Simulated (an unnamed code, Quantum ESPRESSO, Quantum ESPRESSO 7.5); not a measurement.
# blue phosphorene, 3×3 cell, one P vacancy: simulated STM images

Wanted: constant-height and constant-current maps of blue phosphorene, 3×3 cell, one P vacancy.

Calculated with Quantum ESPRESSO 7.5; plane-wave DFT, PBE, GBRV ultrasoft pseudopotentials (geometry and cross-check by the unnamed code with PAW datasets; geometry under PBE).

## (1) The starting structure

The cell holds 17 atoms: 17 P. Its edges and angles: a = 9.840 Å, b = 9.840 Å, c = 16.240 Å, α = 90.0°, β = 90.0°, γ = 120.0°. It derives from P. Vacuum lies along c.

## (2) Relaxation with the unnamed code

A relaxation in the unnamed code fixes the structure of this slab for the runs on it.

Contents of input.yaml:

```yaml
crystal:
  lattice:
    - [9.84, 0.0, 0.0]
    - [-4.92, 8.5216899732, 0.0]
    - [0.0, 0.0, 16.24]
  atoms:
    - { symbol: P, position: [0.2222222222, 0.1111111111, 0.4618226601] }
    - { symbol: P, position: [0.2222222222, 0.4444444444, 0.4618226601] }
    - { symbol: P, position: [0.2222222222, 0.7777777778, 0.4618226601] }
    - { symbol: P, position: [0.5555555556, 0.1111111111, 0.4618226601] }
    - { symbol: P, position: [0.5555555556, 0.4444444444, 0.4618226601] }
    - { symbol: P, position: [0.5555555556, 0.7777777778, 0.4618226601] }
    - { symbol: P, position: [0.8888888889, 0.1111111111, 0.4618226601] }
    - { symbol: P, position: [0.8888888889, 0.4444444444, 0.4618226601] }
    - { symbol: P, position: [0.8888888889, 0.7777777778, 0.4618226601] }
    - { symbol: P, position: [0.1111111111, 0.5555555556, 0.5381773399], spin: 1.0 }
    - { symbol: P, position: [0.1111111111, 0.8888888889, 0.5381773399] }
    - { symbol: P, position: [0.4444444444, 0.2222222222, 0.5381773399] }
    - { symbol: P, position: [0.4444444444, 0.5555555556, 0.5381773399] }
    - { symbol: P, position: [0.4444444444, 0.8888888889, 0.5381773399] }
    - { symbol: P, position: [0.7777777778, 0.2222222222, 0.5381773399] }
    - { symbol: P, position: [0.7777777778, 0.5555555556, 0.5381773399] }
    - { symbol: P, position: [0.7777777778, 0.8888888889, 0.5381773399] }
magnetization:
  spin_polarized: true
kpoints:
  mp_grid: { grid: [3, 3, 1] }
hamiltonian:
  xc: pbe
scf:
  occupations: { method: fermi_dirac, width: 0.05 }
  convergence: { dr2_threshold: 1.0e-08 }
relax:
  f_tol: 0.02
output:
  write_potential: true
  write_density: true
  volumetric_format: npy
```

Launch:

```sh
dft run input.yaml --threads 4 --pin off --max-ram 8192MiB --backend cpu --events-out ev --progress --plain --runs-dir out
```

Numbers of over 12 decimals in the logs are rounded to 6 here.

The log of the run:

```text
Engine: dft, aarch64-unknown-linux-gnu
Pseudopotentials: kind: paw
Pseudopotential: P, paw, valence charge 5, recommended cutoff 420 eV (normal), P.paw
Functional definition: PBE
  parameter kappa = 0.804
  parameter beta = 0.066725
  exchange = pbe_x(kappa = kappa, mu = beta*pi^2/3)
  correlation = pbe_c(beta = beta)
Crystal: 17 atoms, lattice volume = 1361.780 Å³
Basis set: ecut = 420 eV, 26719 PW (Γ), exchange–correlation on 144×144×240 points (8 copies of the dense FFT grid, shifted against one another)
Bands: 60, of which v1, the nominal top of the filled ones, is band 43 counted from 1 (42 counted from 0)
Symmetry: 1 space group operations
Space group: P1 (ITA 1), of the structure as read, at distance tolerance 1.1e-4 Å
Magnetic group: BNS 1.1 (UNI 1), of the structure as read, at distance tolerance 1.1e-4 Å
k-points: 5 of 9 (time reversal used)
Non-local potential: P, projectors of the file, l = 0: 2, l = 1: 2, l = 2: 2
PAW form: soft (Blöchl's): semilocal exchange-correlation on the pseudo side does not see the compensation charge
PAW one-centre angular grid: P, 110 points (default); XC on 64 Gauss nodes
Initial density: superposition of atomic densities (neutral atoms: chi_scale 0, normalization atom)
Starting moments: Σ|m| = 1 μB on 1 of 17 sites
Initial wavefunctions: pseudopotential atomic-orbital guess
Functional: x = pbe(κ = 0.804, μ = 0.219515), c = pbe(β = 0.066725)
SCF iter   1: F=—  HF=-12844.641068 eV  |F-HF|=—  |Δ(HF+E_count)|=         —  Δρ=9.71e-3 (↑9.31e-3 ↓9.71e-3)  dr2=3.49e0  dr2_m=9.92e-2  M=0.109 μB ∫|m|=0.318 μB  β_m=0.30  ethr=3.10e-3  ⟨swp⟩=10.6  Hψ=3750  notcnv=0  defer=24
preconditioner: auto → LDOS  [metal: Δε(μ)=0.010 eV  Ē_g=8.606 eV  σ=0.050 eV  W_gap=0.05  n_scr=122 (ndim 8)  ℏωp=9.3 eV  f_vac=0.642  D(μ)=6.27/eV (n_scr^D=22)]
spin=Collinear: LDOS preconditioning applied to the charge; magnetization (m = ρ↑ − ρ↓) channel mixes plain (no charge-response kernel on spin).
SCF iter   2: F=—  HF=-12844.249302 eV  |F-HF|=—  |Δ(HF+E_count)|=   3.92e-1  Δρ=6.80e-3 (↑6.48e-3 ↓6.80e-3)  dr2=1.67e0  dr2_m=5.48e-2  M=0.097 μB ∫|m|=0.265 μB  β_m=0.30  ethr=3.10e-3  ⟨swp⟩=1.0  Hψ=690  notcnv=0  defer=30
SCF iter   3: F=—  HF=-12843.951953 eV  |F-HF|=—  |Δ(HF+E_count)|=   2.97e-1  Δρ=1.94e-3 (↑1.84e-3 ↓1.94e-3)  dr2=1.11e-1  dr2_m=3.03e-2  M=0.088 μB ∫|m|=0.220 μB  β_m=0.30  ethr=1.97e-3  ⟨swp⟩=3.7  Hψ=1048  notcnv=0  defer=43
SCF iter   4: F=—  HF=-12843.965434 eV  |F-HF|=—  |Δ(HF+E_count)|=   1.35e-2  Δρ=1.34e-3 (↑1.25e-3 ↓1.34e-3)  dr2=2.84e-2  dr2_m=1.72e-2  M=0.083 μB ∫|m|=0.188 μB  β_m=0.30  ethr=1.31e-4  ⟨swp⟩=3.6  Hψ=1013  notcnv=0  defer=88
SCF iter   5: F=—  HF=-12843.977987 eV  |F-HF|=—  |Δ(HF+E_count)|=   1.26e-2  Δρ=9.62e-4 (↑9.13e-4 ↓9.62e-4)  dr2=1.20e-2  dr2_m=9.69e-3  M=0.080 μB ∫|m|=0.163 μB  β_m=0.30  ethr=3.34e-5  ⟨swp⟩=2.5  Hψ=729  notcnv=0  defer=88
SCF iter   6: F=—  HF=-12843.985810 eV  |F-HF|=—  |Δ(HF+E_count)|=   7.82e-3  Δρ=7.01e-4 (↑6.77e-4 ↓7.01e-4)  dr2=2.35e-3  dr2_m=5.63e-3  M=0.077 μB ∫|m|=0.144 μB  β_m=0.30  ethr=1.42e-5  ⟨swp⟩=2.2  Hψ=812  notcnv=0  defer=88
SCF iter   7: F=—  HF=-12843.989179 eV  |F-HF|=—  |Δ(HF+E_count)|=   3.37e-3  Δρ=5.25e-4 (↑5.14e-4 ↓5.25e-4)  dr2=5.48e-4  dr2_m=3.28e-3  M=0.077 μB ∫|m|=0.129 μB  β_m=0.30  ethr=2.76e-6  ⟨swp⟩=2.5  Hψ=938  notcnv=0  defer=88
Mixer restart at iter 7: flushing history
spin-set hold released at iteration 7 (site moments contracting): the magnetisation degrees of freedom join the quasi-Newton model from the next iteration; the mixer history was flushed
SCF iter   8: F=—  HF=-12843.991528 eV  |F-HF|=—  |Δ(HF+E_count)|=   2.35e-3  Δρ=4.03e-4 (↑3.93e-4 ↓4.03e-4)  dr2=3.66e-4  dr2_m=1.92e-3  M=0.077 μB ∫|m|=0.119 μB  β_m=0.65  ethr=6.45e-7  ⟨swp⟩=2.2  Hψ=933  notcnv=0  defer=88
SCF iter   9: F=—  HF=-12843.995034 eV  |F-HF|=—  |Δ(HF+E_count)|=   3.51e-3  Δρ=5.03e-5 (↑4.10e-5 ↓5.03e-5)  dr2=1.02e-4  dr2_m=1.97e-5  M=0.081 μB ∫|m|=0.091 μB  β_m=0.66  ethr=4.30e-7  ⟨swp⟩=3.2  Hψ=1209  notcnv=0  defer=88
SCF iter  10: F=—  HF=-12843.995055 eV  |F-HF|=—  |Δ(HF+E_count)|=   2.15e-5  Δρ=3.37e-5 (↑2.76e-5 ↓3.37e-5)  dr2=5.72e-5  dr2_m=8.30e-6  M=0.085 μB ∫|m|=0.093 μB  β_m=0.66  ethr=1.20e-7  ⟨swp⟩=2.1  Hψ=870  notcnv=0  defer=88
SCF iter  11: F=—  HF=-12843.995055 eV  |F-HF|=—  |Δ(HF+E_count)|=   2.37e-7  Δρ=2.53e-5 (↑1.62e-5 ↓2.53e-5)  dr2=1.51e-5  dr2_m=4.30e-6  M=0.091 μB ∫|m|=0.097 μB  β_m=0.64  ethr=6.73e-8  ⟨swp⟩=2.2  Hψ=878  notcnv=0  defer=88
SCF iter  12: F=—  HF=-12843.995073 eV  |F-HF|=—  |Δ(HF+E_count)|=   1.87e-5  Δρ=1.96e-5 (↑1.39e-5 ↓1.96e-5)  dr2=2.59e-6  dr2_m=3.42e-6  M=0.097 μB ∫|m|=0.104 μB  β_m=0.82  ethr=1.77e-8  ⟨swp⟩=2.2  Hψ=923  notcnv=0  defer=88
SCF iter  13: F=—  HF=-12843.994987 eV  |F-HF|=—  |Δ(HF+E_count)|=   8.64e-5  Δρ=1.85e-5 (↑1.79e-5 ↓1.85e-5)  dr2=1.75e-6  dr2_m=4.02e-6  M=0.110 μB ∫|m|=0.117 μB  β_m=0.91  ethr=3.05e-9  ⟨swp⟩=3.3  Hψ=1301  notcnv=0  defer=88
SCF iter  14: F=—  HF=-12843.995003 eV  |F-HF|=—  |Δ(HF+E_count)|=   1.60e-5  Δρ=1.93e-5 (↑1.93e-5 ↓1.90e-5)  dr2=1.15e-6  dr2_m=4.50e-6  M=0.119 μB ∫|m|=0.127 μB  β_m=0.67  ethr=2.06e-9  ⟨swp⟩=3.6  Hψ=1262  notcnv=0  defer=88
SCF iter  15: F=-12843.995050 eV  HF=-12843.995041 eV  |F-HF|=9.18e-6  |Δ(HF+E_count)|=   3.83e-5  Δρ=2.25e-5 (↑2.25e-5 ↓2.00e-5)  dr2=1.44e-6  dr2_m=5.55e-6  M=0.139 μB ∫|m|=0.148 μB  β_m=0.45  ethr=1.35e-9  ⟨swp⟩=3.8  Hψ=1338  notcnv=0  defer=88
SCF iter  16: F=-12843.995094 eV  HF=-12843.995083 eV  |F-HF|=1.12e-5  |Δ(HF+E_count)|=   4.19e-5  Δρ=2.41e-5 (↑2.41e-5 ↓2.14e-5)  dr2=8.53e-7  dr2_m=6.41e-6  M=0.159 μB ∫|m|=0.169 μB  β_m=0.70  ethr=1.35e-9  ⟨swp⟩=3.8  Hψ=1345  notcnv=0  defer=88
SCF iter  17: F=-12843.995187 eV  HF=-12843.995174 eV  |F-HF|=1.30e-5  |Δ(HF+E_count)|=   9.07e-5  Δρ=2.50e-5 (↑2.50e-5 ↓2.34e-5)  dr2=6.63e-7  dr2_m=7.29e-6  M=0.197 μB ∫|m|=0.210 μB  β_m=0.95  ethr=1.00e-9  ⟨swp⟩=4.7  Hψ=1618  notcnv=0  defer=88
SCF iter  18: F=-12843.995353 eV  HF=-12843.995345 eV  |F-HF|=7.90e-6  |Δ(HF+E_count)|=   1.71e-4  Δρ=1.90e-5 (↑1.90e-5 ↓1.83e-5)  dr2=2.92e-7  dr2_m=4.32e-6  M=0.269 μB ∫|m|=0.288 μB  β_m=0.99  ethr=7.81e-10  ⟨swp⟩=5.0  Hψ=1852  notcnv=0  defer=88
SCF iter  19: F=-12843.995352 eV  HF=-12843.995335 eV  |F-HF|=1.70e-5  |Δ(HF+E_count)|=   1.02e-5  Δρ=2.97e-5 (↑2.97e-5 ↓2.95e-5)  dr2=2.95e-6  dr2_m=1.08e-5  M=0.378 μB ∫|m|=0.409 μB  β_m=0.74  ethr=3.44e-10  ⟨swp⟩=6.8  Hψ=2271  notcnv=0  defer=88  recentre
[...]
SCF iter  10: F=-12844.138177 eV  HF=-12844.138177 eV  |F-HF|=5.10e-9  |Δ(HF+E_count)|=   8.98e-9  Δρ=4.37e-7 (↑3.66e-7 ↓4.37e-7)  dr2=1.02e-9  dr2_m=1.94e-9  M=0.140 μB ∫|m|=0.150 μB  β_m=0.85  ethr=7.67e-12  ⟨swp⟩=7.0  Hψ=3774  notcnv=0
iter 11 did not close the SCF: its close was put off for a magnetic moment that had not settled (scf_convergence_deferred on its scf_iter line)
SCF iter  11: F=-12844.138177 eV  HF=-12844.138177 eV  |F-HF|=3.18e-9  |Δ(HF+E_count)|=   1.03e-8  Δρ=3.88e-7 (↑3.83e-7 ↓3.88e-7)  dr2=4.10e-10  dr2_m=1.82e-9  M=0.140 μB ∫|m|=0.150 μB  β_m=0.93  ethr=1.20e-12  ⟨swp⟩=6.1  Hψ=3594  notcnv=0
iter 12 did not close the SCF: its close was put off for a magnetic moment that had not settled (scf_convergence_deferred on its scf_iter line)
SCF iter  12: F=-12844.138177 eV  HF=-12844.138177 eV  |F-HF|=2.94e-9  |Δ(HF+E_count)|=   1.04e-8  Δρ=3.70e-7 (↑3.70e-7 ↓3.66e-7)  dr2=1.89e-10  dr2_m=1.67e-9  M=0.140 μB ∫|m|=0.151 μB  β_m=0.96  ethr=1.00e-12  ⟨swp⟩=5.4  Hψ=3771  notcnv=0
iter 13 did not close the SCF: its close was put off for a magnetic moment that had not settled (scf_convergence_deferred on its scf_iter line)
SCF iter  13: F=-12844.138177 eV  HF=-12844.138177 eV  |F-HF|=2.49e-9  |Δ(HF+E_count)|=   1.47e-8  Δρ=3.53e-7 (↑3.53e-7 ↓3.38e-7)  dr2=2.76e-10  dr2_m=1.47e-9  M=0.141 μB ∫|m|=0.151 μB  β_m=0.98  ethr=1.00e-12  ⟨swp⟩=6.0  Hψ=3953  notcnv=0
iter 14 did not close the SCF: its close was put off for a magnetic moment that had not settled (scf_convergence_deferred on its scf_iter line)
SCF iter  14: F=-12844.138177 eV  HF=-12844.138177 eV  |F-HF|=1.17e-9  |Δ(HF+E_count)|=   2.50e-8  Δρ=3.26e-7 (↑3.26e-7 ↓2.87e-7)  dr2=1.02e-9  dr2_m=1.12e-9  M=0.142 μB ∫|m|=0.152 μB  β_m=0.99  ethr=1.00e-12  ⟨swp⟩=6.0  Hψ=4086  notcnv=0
iter 15 did not close the SCF: its close was put off for a magnetic moment that had not settled (scf_convergence_deferred on its scf_iter line)
SCF iter  15: F=-12844.138177 eV  HF=-12844.138177 eV  |F-HF|=2.40e-10  |Δ(HF+E_count)|=   3.92e-8  Δρ=2.47e-7 (↑2.47e-7 ↓2.00e-7)  dr2=1.12e-9  dr2_m=5.67e-10  M=0.143 μB ∫|m|=0.153 μB  β_m=1.00  ethr=1.00e-12  ⟨swp⟩=6.2  Hψ=4326  notcnv=0
SCF iter  16: F=-12844.138177 eV  HF=-12844.138177 eV  |F-HF|=2.28e-9  |Δ(HF+E_count)|=   3.65e-8  Δρ=1.35e-7 (↑1.35e-7 ↓1.32e-7)  dr2=2.93e-9  dr2_m=7.05e-11  M=0.147 μB ∫|m|=0.157 μB  ethr=1.00e-12  ⟨swp⟩=5.9  Hψ=4572  notcnv=0
SCF 6 converged in 16 iterations: F = -12844.138177 eV  dr2 = 2.93e-9
relax step   6: F+E_penalty+E_count = -12844.13817737 eV  Δ(F+E_penalty+E_count) = -1.065e-3 eV  max|allowed force component| = 9.507e-3 eV/Å  Δτ_max = 0.0128 Å  (16 SCF iters, accepted)
NSCF: frozen V_eff on 5 k-points
the band table was solved once a step of the walk had ended and its energy, with any forces and stress, was formed, with the checks that follow a solve (4128 applications of the Hamiltonian). They found nothing against the state; the energy, forces and stress were not computed again (output.eigenvalues in the input reference)
WARN: The output density's exchange-correlation potential varies sharply where the density is thin. Do not read a vacuum level from v_tot or v_xc, or from such a field of the output density. On a cell that repeats whose density bears no net charge and no dipole along the vacuum's axis use v_es (v_loc + v_h of the components); under efield.dipole_correction with no amplitude use v_es + v_field, which holds any externa [...]
SCF converged after 16 iterations
Magnetization: 0.1465 μB (42.5733 up, 42.4267 down)
Absolute magnetization: 0.1572 μB (∫|ρ↑−ρ↓|, with the PAW one-centre terms)
Spin contamination: 0.0002 ħ² per cell (⟨S²⟩ above its minimum at these occupations)
Per-site moments (μB) at R_I (Å): [(0.015192, 0.911632), (0.015237, 0.911632), (0.0031283, 0.931777), (0.00312512, 0.931777), (2.907725509222563e-5, 0.933971), (0.00313024, 0.931777), (0.015209, 0.911632), (2.8857586735794277e-5, 0.933971), (2.9323886437843135e-5, 0.933971), (0.00146052, 0.911632), (0.00146201, 0.911632), (0.00146027, 0.911632), (0.00146166, 0.911632), (-0.000279428, 0.931777), (0.00145976, 0.911632), (-9.062552483907717e-5, 0.936733), (0.00146252, 0.911632)]
Free energy (F): -12844.138177 eV
Harris-Foulkes:  -12844.138177 eV  (|F-HF|=2.28e-9)
Internal energy: -12844.094415 eV  (E = F + TS)
E sigma→0 (E₀):  -12844.116296 eV
Entropy (-TS):   -0.043762 eV (-2.574 meV/atom)
Fermi energy:    -2.518824 eV
--- Per-component energies (eV) ---
  E_band       = -702.832123
  E_kinetic    = 1169.824923
  E_local      = -15230.564764  (includes V_loc(G=0)·N_el)
  E_nonlocal   = 577.138537
  E_hartree    = 6960.927993
  E_xc         = -1030.716938
  E_vxc        = -1013.120172  (∫ρ·V_xc dr)
  E_paw        = -9678.460543  (= ΣΔE_a)
  E_vpaw       = -127.966765  (= ΣTr[D̂ρ^β])
  E_aug_tail   = 0.000056  (compensation charges beyond the density's cutoff)
  E_ewald      = 4387.756321
  E_smearing   = -0.043762  (= −TS)
  E_closure    = 0.000000  (closes the sum)
  Σ components = -12844.138177   (vs F -12844.138177, Δ=0.00e0)
--- Forces (eV/Å), atoms counted from 1 ---
  atom   1  P      0.00823424    -0.00475465    -0.00378315
  atom   2  P     -0.00000054     0.00950729    -0.00378510
  atom   3  P     -0.00258565    -0.00149352    -0.00379997
  atom   4  P     -0.00000028     0.00298802    -0.00380176
  atom   5  P      0.00094067     0.00054375    -0.00221730
  atom   6  P      0.00258659    -0.00149458    -0.00380001
  atom   7  P     -0.00823439    -0.00475380    -0.00378290
  atom   8  P     -0.00093802     0.00054288    -0.00221638
  atom   9  P      0.00000019    -0.00108292    -0.00221585
  atom  10  P      0.00319473    -0.00328127     0.00708911
  atom  11  P     -0.00124551     0.00440790     0.00708892
  atom  12  P     -0.00444215    -0.00113044     0.00708883
  atom  13  P     -0.00319846    -0.00328023     0.00708913
  atom  14  P      0.00000071     0.00000052    -0.00457495
  atom  15  P      0.00444270    -0.00112879     0.00708863
  atom  16  P     -0.00000011     0.00000074    -0.00854674
  atom  17  P      0.00124502     0.00440925     0.00708884
  max |Σ_I F_I| component: 9.34e-6 eV/Å
--- Band table (eV; the first three rows and the last of 10) ---
  k-point 0 ↑: bands = [... 39 lower, -3.4248, -3.3796, -3.3796, -1.7908, -1.7908, -1.1630, -1.1630, -0.9772, ... 13 higher]
  k-point 1 ↑: bands = [... 39 lower, -3.3602, -3.2296, -3.1945, -2.5241, -1.8682, -0.8879, -0.5164, -0.3549, ... 13 higher]
  k-point 2 ↑: bands = [... 39 lower, -3.3602, -3.2296, -3.1945, -2.5241, -1.8683, -0.8879, -0.5164, -0.3549, ... 13 higher]
  k-point 4 ↓: bands = [... 39 lower, -3.3424, -3.2235, -3.1867, -2.4781, -1.8197, -0.8835, -0.5124, -0.3528, ... 13 higher]
--- Relaxed structure (6 steps of the walk, 5 accepted, 0 SCFs on fresh bases) ---
  F+E_penalty+E_count = -12844.13817737 eV   max|allowed force component| = 9.507e-3 eV/Å
  atoms:
    - { symbol: P, position: [0.225824, 0.107509, 0.459052] }
    - { symbol: P, position: [0.225824, 0.451648, 0.459052] }
    - { symbol: P, position: [0.226445, 0.779889, 0.464146] }
    - { symbol: P, position: [0.553444, 0.106889, 0.464146] }
    - { symbol: P, position: [0.554319, 0.443826, 0.461364] }
    - { symbol: P, position: [0.553444, 0.779889, 0.464146] }
    - { symbol: P, position: [0.881685, 0.107509, 0.459052] }
    - { symbol: P, position: [0.889507, 0.443826, 0.461364] }
    - { symbol: P, position: [0.889507, 0.779015, 0.461364] }
    - { symbol: P, position: [0.111483, 0.548456, 0.537886] }
    - { symbol: P, position: [0.111483, 0.896360, 0.537886] }
    - { symbol: P, position: [0.436973, 0.221850, 0.537886] }
    - { symbol: P, position: [0.436973, 0.548456, 0.537886] }
    - { symbol: P, position: [0.444444, 0.888889, 0.543272] }
    - { symbol: P, position: [0.784877, 0.221850, 0.537887] }
    - { symbol: P, position: [0.777778, 0.555556, 0.537546] }
    - { symbol: P, position: [0.784877, 0.896360, 0.537886] }
```

Elapsed: 6.2 min, on 4 threads of Arm Neoverse V2, shared host; peak memory 2.3 GiB; 25 min of CPU time.

Relaxation path:

```tsv
step	energy less that of the first step (eV)	largest force component (eV/Å)
1	0.0000	0.6465
2	-0.0974	0.2532
3	-0.1323	0.0690
4	-0.1417	0.0297
5	-0.1408	0.0880
6	-0.1428	0.0095
```

Relaxation step 5 was tried and not accepted.

The atoms that moved most (Å):

```tsv
atom	dx	dy	dz	length
P14	0.000	0.000	0.083	0.083
P7	-0.053	-0.031	-0.045	0.076
P1	0.053	-0.031	-0.045	0.076
P2	0.000	0.061	-0.045	0.076
P10	0.039	-0.060	-0.005	0.072
P11	-0.033	0.064	-0.005	0.072
P13	-0.039	-0.060	-0.005	0.072
P12	-0.072	-0.003	-0.005	0.072
```

The relaxed structure:

```cif
data_structure
_symmetry_space_group_name_H-M 'P 1'
_symmetry_Int_Tables_number 1
_cell_length_a 9.8400
_cell_length_b 9.8400
_cell_length_c 16.2400
_cell_angle_alpha 90.000
_cell_angle_beta 90.000
_cell_angle_gamma 120.000
_cell_volume 1361.78
loop_
_atom_site_label
_atom_site_type_symbol
_atom_site_fract_x
_atom_site_fract_y
_atom_site_fract_z
_atom_site_occupancy
P1 P 0.22582 0.10751 0.45905 1
P2 P 0.22582 0.45165 0.45905 1
P3 P 0.22644 0.77989 0.46415 1
P4 P 0.55344 0.10689 0.46415 1
P5 P 0.55432 0.44383 0.46136 1
P6 P 0.55344 0.77989 0.46415 1
P7 P 0.88169 0.10751 0.45905 1
P8 P 0.88951 0.44383 0.46136 1
P9 P 0.88951 0.77901 0.46136 1
P10 P 0.11148 0.54846 0.53789 1
P11 P 0.11148 0.89636 0.53789 1
P12 P 0.43697 0.22185 0.53789 1
P13 P 0.43697 0.54846 0.53789 1
P14 P 0.44444 0.88889 0.54327 1
P15 P 0.78488 0.22185 0.53789 1
P16 P 0.77778 0.55556 0.53755 1
P17 P 0.78488 0.89636 0.53789 1
```

The relaxation lowers the energy by 8 meV an atom.

Read from the output:

```
free energy             : -12844.1382 eV
energy at zero smearing : -12844.1163 eV
smearing term TS        : 0.04376 eV
Fermi energy            : -2.519 eV
magnetization           : 0.1465 μB
absolute magnetization  : 0.1572 μB
symmetry operations     : 1
```

(Part 1 of 5 ends here.)

[Logs are printed without paths, hosts, clocks, repeated set-up lines and the standing remarks that a program may print on its own settings, such as how far it seeks lower states.]

[Hosts, paths, dates, database ids (printed as entryN), source tags and the programs' standing remarks are cut or masked in the printed files.]

[Maps of the electrostatic potential energy from the unnamed code leave out the sawtooth potential of an applied field or a dipole correction, so their vacuum need not be flat; planar profiles and work functions include it.]
